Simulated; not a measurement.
Records of electronic-structure calculations.

**Stack of 1T-PtSeTe under silicene, unshifted in a perpendicular field**

The cell holds 5 atoms: 1 Te, 1 Pt, 1 Se and 2 Si. Its edges and angles: a = 3.850 Å, b = 3.850 Å, c = 24.200 Å, α = 90.0°, β = 90.0°, γ = 120.0°. Regions: layer 1: 1T-PtSeTe, 3 atoms (1 Te, 1 Pt and 1 Se); layer 2: silicene, 2 atoms (2 Si). Vacuum lies along c.

```yaml
method: plane-wave DFT, PBE-D3(BJ), built-in PAW (and 5 further levels or steps)
program: unnamed code
settings_of_one_run: cutoff 420 eV, 12×12×1 k-mesh, smearing width 0.05 eV, 2 layers, stack of 1T-PtSeTe under silicene, unshifted
cost: 13 runs, 12 min in all on 4 threads of Arm Neoverse V1, shared host (the runs of this entry)
notes: The program’s warnings: xc potential rough in thin density. Semilocal functionals give gaps that are too small, and excitons are not included. The field series itself is without spin-orbit coupling.
gap_without_field: 0.156 eV
ionisation_energy_upper_face: 4.89 eV
electron_affinity_upper_face: 4.73 eV
step_between_the_vacuum_levels: 0.165 eV
equivalent_conductor_thickness_atoms_held: 8.82 Å
equivalent_conductor_thickness_atoms_relaxed: 8.83 Å
largest_split_over_2k_that_stays_linear_in_k_at_minus_0p2_v_a: 0.617 eV Å
```

The induced dipole equals that of a perfect conductor 8.82 Å thick, while the outer atoms lie 6.20 Å apart; an out-of-plane ε follows only once a thickness t is chosen, by 1 − 1/ε = 8.82 Å / t. The two faces differ: the vacuum level above lies 0.16 eV higher than the one below.

[Logs are printed without paths, hosts, clocks, repeated set-up lines and the standing remarks that a program may print on its own settings, such as how far it seeks lower states.]

[Hosts, paths, dates, database ids (printed as entryN), source tags and the programs' standing remarks are cut or masked in the printed files.]

[Maps of the electrostatic potential energy from the program leave out the sawtooth potential of an applied field or a dipole correction, so their vacuum need not be flat; planar profiles and work functions include it.]
